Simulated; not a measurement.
# GaN (F-43m): Ge_Ga, q = +1, part 2 of 2

How does the lattice of GaN (F-43m) respond to Ge_Ga at charge +1, and which states lie at the filling edge? The model is a cell of 54 host atoms with 1 Ga taken out and 1 Ge put in.

Plane-wave PAW DFT, r2SCAN and HSE06; relaxation and single points of a defect supercell at fixed charge in a uniform background.

So far: The structure; Geometry, r2SCAN.

## Step 3: Single point

Level of this step: plane-wave PAW DFT, r2SCAN; single point of a supercell at fixed charge in a uniform background; PAW set soft_1.

This run also reports how far each state near the gap is spread.

qp1.semi/input.yaml

```yaml
crystal:
  checkpoint: "../qp1.relax.run"
  host: checkpoint
total_charge: 1
basis:
  ecutwfc: 500
  xc_grid: 2
hamiltonian:
  xc: r2scan
  pseudopotentials: { kind: paw, paw: { folder: soft_1 } }
kpoints:
  mp_grid: { grid: [2, 2, 2], shift: [0.5, 0.5, 0.5] }
scf:
  occupations: { method: fixed }
  max_iter: 80
output:
  forces: true
  charged_corrections:
    epsilon: 6.0
    static_epsilon: 10.56
    defect_position: [0.333333, 0.666667, 0.666667]
  eigenvalues: true
  eigenstates: { localisation: true }
checkpoint:
  read: "../qp1.relax.run"
  write: "../qp1.semi.run"
  compress: false
  write_wavefunctions: false
  write_every: 100000
```

On the command line:

```
> dft run input.yaml --threads 32 --pin off --max-ram 84787MiB --backend cuda --events-out ev --progress --plain --runs-dir out --max-vram 78GiB
```

Numbers of over 12 decimals in the logs are rounded to 6 here.

Output:

```text
[...]
Warning: at least one further symmetry operation maps every atom of the structure, as the run holds it, onto an atom to within 1.38e-5 (fractional), and is not used: to satisfy it, and what else the atoms miss by up to 2.00e-5, twice [...]
crystal.checkpoint: the structure is that of <dir>, a `relax` run, at its step 4: its result, under r2scan at a charge of 1 e; 54 atoms read, 0 with a starting moment; crystal.structure_sha256 for this input is
[...]
device memory: the entry about to start is reckoned to put 10.9 GiB on a device that reports 176.1 GiB free (of which the cap on the GPU budget leaves the run 78.0 GiB)
GPU FFT provider: cuFFT
GPU libraries: cuBLAS 13.8.1, cuFFT 12.4.0, cuSOLVER 12.3.2
GPU matrix products: emulated (plane waves: as basis.precision tells), large ones in fixed point in workspaces of 1.00 GiB
Crystal: 54 atoms, lattice volume = 614.353 Å³
Basis set: ecut = 500 eV, 15593 PW (Γ), exchange–correlation on 144×144×144 points (8 copies of the dense FFT grid, shifted against one another)
Bands: 297, of which v1, the nominal top of the filled ones, is band 243 counted from 1 (242 counted from 0)
Symmetry: 1 space group operations
[...]
k-points: 4 of 8 (time reversal used)
[...]
Stability of the state it starts from, as read at its close in the unpolarized treatment: not read negative (Ritz values of 1 − χ₀K, real part plus size of imaginary part, from 1.1 to 1.7, by its mixing steps under no symmetry)
[...]
GPU buffer pool allocated for 373248 grid points (all kernels)
GPU transforms: local potential and band sums: pruned to the plane-wave sphere, on 72×72×72
[...]
SCF iter   1: F=—  HF=-113285.081273 eV  |Δ(HF+E_count)|=         —  Δρ=9.03e-7  dr2=5.56e-9  dr2_τ=1.87e-10  Hψ=2931
[...]
SCF iter   2: F=-113285.081273 eV  HF=-113285.081273 eV  |Δ(HF+E_count)|=   2.49e-9  Δρ=6.23e-7  dr2=2.58e-9  dr2_τ=4.33e-11  Hψ=2176
SCF 1 converged in 2 iterations: F = -113285.081273 eV  dr2 = 2.58e-9
[...]
SCF converged after 2 iterations
Free energy (F): -113285.081273 eV
[...]
Internal energy: -113285.081273 eV  (E = F + TS)
E sigma→0 (E₀):  -113285.081273 eV
Fermi energy:    9.395118 eV
[...]
--- Forces (eV/Å), atoms counted from 1 ---
  atom   1  Ga    -0.00041825     0.00012070     0.00003415
  atom   2  N      0.00037096    -0.00062410    -0.00077406
  [... 4 atoms left out ...]
  [... 48 more lines of this table ...]
  max |Σ_I F_I| component: 5.01e-3 eV/Å
--- Charged-cell corrections in eV (Makov–Payne, q = +1.000 e, ε = 6.000 of the electrons, 10.560 with the ions) ---
[...]
E_corr1          = +0.407697  (monopole, q²α_M/2εL)
  F Makov-Payne    = n/a  (the rows are of the electrons' constant alone; dft place-levels tells what screens the charge)
[...]
--- Band table (eV) ---
[...]
```

It took 2.2 s on 1 × NVIDIA GB200 with 32 threads of Arm Neoverse V2, shared host; peak memory 1.6 GiB; 14 s of CPU time.

From eigenstates.tsv, first k-point; energies on the run's zero. The participation number counts the atoms that a state is spread over, of 54; bands count from 0.

```
spin  band  energy (eV)  occupation  participation  largest share on  share
both   237        8.696        2.00           28.9               N38   0.07
both   238        8.710        2.00           30.6                N6   0.05
both   239        8.930        2.00           35.5               N20   0.04
both   240        8.930        2.00           35.5               N38   0.04
both   241        9.395        2.00           32.8                N2   0.05
both   242        9.395        2.00           32.8               N44   0.05
both   243       12.231        0.00           51.8              Ge35   0.03
both   244       13.902        0.00           38.7              Ge35   0.08
both   245       14.034        0.00           46.4              Ge35   0.05
both   246       14.035        0.00           46.4              Ge35   0.05
both   247       14.076        0.00           48.4               N36   0.04
```

Under r2SCAN at the first k-point of a 2×2×2 shifted mesh, the highest filled state is spread over 33 of 54 atoms, and the lowest empty one, 2.84 eV above it, is spread over 52 of 54 atoms.

## Step 4: Single point on the relaxed structure, HSE06

Exact exchange opens the gap and lessens the self-interaction that spreads bound carriers; this run is a single point, since a relaxation would cost many times more. This run also reports how far each state near the gap is spread.

qp1.hybm/input.yaml, as its differences from qp1.semi/input.yaml of step 3:

```diff
@@ -5,6 +5,6 @@
 basis:
-  ecutwfc: 500
+  ecutwfc: 420
   xc_grid: 2
 hamiltonian:
-  xc: r2scan
+  xc: hse06
   pseudopotentials: { kind: paw, paw: { folder: soft_1 } }
@@ -24,4 +24,3 @@
 checkpoint:
-  read: "../qp1.relax.run"
-  write: "../qp1.semi.run"
+  write: "../qp1.hybm.run"
   compress: false
```

Output:

```text
[...]
davidson cushion auto → on  (no smearing: the cushion is to keep the highest requested band from converging to the state above it; pin scf.eigensolver.cushion to override)
[...]
Crystal: 54 atoms, lattice volume = 614.353 Å³
Basis set: ecut = 420 eV, 12039 PW (Γ), exchange–correlation on 128×128×128 points (8 copies of the dense FFT grid, shifted against one another)
Bands: 297, of which v1, the nominal top of the filled ones, is band 243 counted from 1 (242 counted from 0)
Symmetry: 1 space group operations
[...]
k-points: 4 of 8 (time reversal used)
[...]
SCF iter   1: F=—  HF=-113075.755007 eV  |Δ(HF+E_count)|=         —  Δρ=1.20e-1  dr2=7.44e1  Hψ=3505
[...]
SCF iter   2: F=—  HF=-113059.895736 eV  |Δ(HF+E_count)|=    1.59e1  Δρ=6.33e-2  dr2=1.65e1  Hψ=3213
[...]
SCF 3 converged in 6 iterations: F = -113069.356928 eV  dr2 = 8.86e-9
[...]
hybrid outer 2: dexx = +2.171e-5 eV, tail = 6.26e-7 eV, Δε = 3.18e-3 eV (about 8.85e-5 eV left of the loop's levels), ΔF = 3.15e-3 eV/Å (tail 8.61e-4)
hybrid SCF converged: 2 outer / 13 inner (+8 warm-up), last move |dexx| = 2.17e-5 eV, tail = 6.26e-7 eV
Stability not checked: this state was not tested for a lower state beside it, because the functional holds exact exchange (a hybrid, or Hartree-Fock), whose exchange loop this test does not read (fock_operator; see scf.lower_state_search)
Free energy (F): -113069.356922 eV
[...]
Internal energy: -113069.356922 eV  (E = F + TS)
E sigma→0 (E₀):  -113069.356922 eV
Fermi energy:    8.834299 eV
[...]
--- Forces (eV/Å), atoms counted from 1 ---
  atom   1  Ga     0.00126571     0.00020405     0.00013511
  atom   2  N     -0.00015409    -0.00007324    -0.00007301
  [... 4 atoms left out ...]
  [... 48 more lines of this table ...]
  max |Σ_I F_I| component: 3.00e-5 eV/Å
[...]
E_corr1          = +0.407697  (monopole, q²α_M/2εL)
[...]
--- Band table (eV) ---
[...]
```

Elapsed: 16 s, on 1 × NVIDIA GB200 with 32 threads; peak memory 3.4 GiB; 82 s of CPU time.

Under HSE06 at a 2×2×2 shifted mesh the largest force component on this structure is 0.05 eV/Å.

Under HSE06 at the first k-point of a 2×2×2 shifted mesh, the highest filled state is spread over 33 of 54 atoms, and the lowest empty one, 3.65 eV above it, is spread over 52 of 54 atoms.

## Step 5: What came out

```yaml
charge: +1
total_moment: none, the run has no spin polarisation
energy_gained_in_the_first_finished_relaxation_of_this_state_as_set_up: 1.82 eV, from the randomly displaced start
largest_displacement_from_the_ideal_sites_r2scan: 0.06 Å
neighbours_of_ge35_r2scan: N 1.89, N 1.89, N 1.89, N 1.89, Ga 3.19, Ga 3.19, Ga 3.19, Ga 3.19, Ga 3.19, Ga 3.19, Ga 3.19, Ga 3.19, Ga 3.19, Ga 3.19 Å
move_of_ge35_off_its_site: 0.00 Å
highest_filled_state_at_the_first_k_point_r2scan_2x2x2_shifted_mesh: spread over 33 of 54 atoms
lowest_empty_state_at_the_first_k_point_r2scan_2x2x2_shifted_mesh: 2.84 eV above it, spread over 52 of 54 atoms
highest_filled_state_at_the_first_k_point_hse06_2x2x2_shifted_mesh: spread over 33 of 54 atoms
lowest_empty_state_at_the_first_k_point_hse06_2x2x2_shifted_mesh: 3.65 eV above it, spread over 52 of 54 atoms
```

What this shows: At charge +1 the cell relaxes by 1.82 eV from its start (a figure that depends in part on that start) in its first finished relaxation; after the last one (r2SCAN) atoms stand up to 0.06 Å from the ideal sites; at the first k-point (r2SCAN, 2×2×2 shifted mesh) the highest filled state is spread over 33 of 54 atoms and the lowest empty one lies 2.84 eV above it. The energy fell by 1.821 eV from the randomly displaced start; against the sites as typed, N18 ends farthest off, by 0.06 Å, once the mean shift is taken out. Limits (r2SCAN results): r2SCAN makes the gap too small and tends to spread out bound carriers.

[Logs are printed without paths, hosts, clocks, repeated set-up lines and the standing remarks that a program may print on its own settings, such as how far it seeks lower states.]

[Hosts, paths, dates, database ids (printed as entryN), source tags and the programs' standing remarks are cut or masked in the printed files.]

[A defect's name tells the site on which it was built; relaxed atoms can leave that site.]

[For some hosts the program warned that the k-mesh of the response run may be too coarse for force constants and the static dielectric constant; such warnings are not shown here.]
